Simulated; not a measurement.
Records of electronic-structure calculations.

### Lattice dynamics of BaO (model cell, started as zinc blende)

It takes space group F-43m (No. 216, cubic). The conventional cell has a = 5.861 Å, b = 5.861 Å, c = 5.861 Å, α = 90.00°, β = 90.00°, γ = 90.00°. Nearest to Ba lie 4 O at 2.54 Å. Nearest to O lie 4 Ba at 2.54 Å. Farther neighbours and most contacts between anions are not listed.

* method: DFT PBEsol, scalar-relativistic, plane waves, PAW
* program: unnamed code
* settings of one run: cutoff 420 eV, 8×8×8 k-mesh, 4×4×4 q-mesh, fixed occupations
* cost: 4 runs, 88 s in all on 4 threads of AMD EPYC 9R14 (Zen 4), shared host (the runs of this entry)
* notes: The structure was built from a prototype and need not be the compound’s stable phase. The program’s warnings: phonon interpolation lacks quadrupole term. The program warns that the interpolation holds no quadrupole term, so branches close to Γ can be off in this crystal. Spin-orbit coupling is left out, which can matter for the heavy elements here. The starting cell was built on a prototype and not taken from a measurement, so the phase need not exist. With the macroscopic field of the longitudinal modes the top of the zone-centre spectrum lies at 421 cm⁻¹, against 269 cm⁻¹ without it. Averaged over orientations, the strongest Raman line at 532 nm and 300 K is at 269 cm⁻¹, among the modes without the field; their longitudinal partners can be Raman active too. The tensors are the static, non-resonant ones, while 532 nm light (2.33 eV) lies above the computed gap. These are harmonic frequencies at zero temperature: anharmonic shifts, linewidths and thermal expansion are left out.
* space group after relaxation (within 0.01 Å): F-43m
* volume per atom: 25.2 Å³
* gap on the k-mesh: 2.27 eV
* highest optical mode at the zone centre (no LO-TO term): 269 cm⁻¹
* top of the zone-centre spectrum with the field: 421 cm⁻¹
* lowest optical zone-centre mode: 269 cm⁻¹
* mean high-frequency dielectric constant: 3.88
* mean static dielectric constant: 9.50
* largest Born charge (third of the trace): 2.44 e
* lowest mode on the q mesh (acoustic modes at Γ apart): 29.7 cm⁻¹
* highest frequency on the path or at a solved wavevector: 421 cm⁻¹
* imaginary modes on the 4×4×4 q mesh: none

The structure is a minimum as far as tested: no mode is imaginary at the 8 irreducible wavevectors of the 4×4×4 mesh, and the softest away from the acoustic zeros lies at 30 cm⁻¹. Without the field, the optical modes at Γ form one degenerate level at 269 cm⁻¹.

[Hosts, paths, dates, database ids (printed as entryN), source tags and the programs' standing remarks are cut or masked in the printed files.]
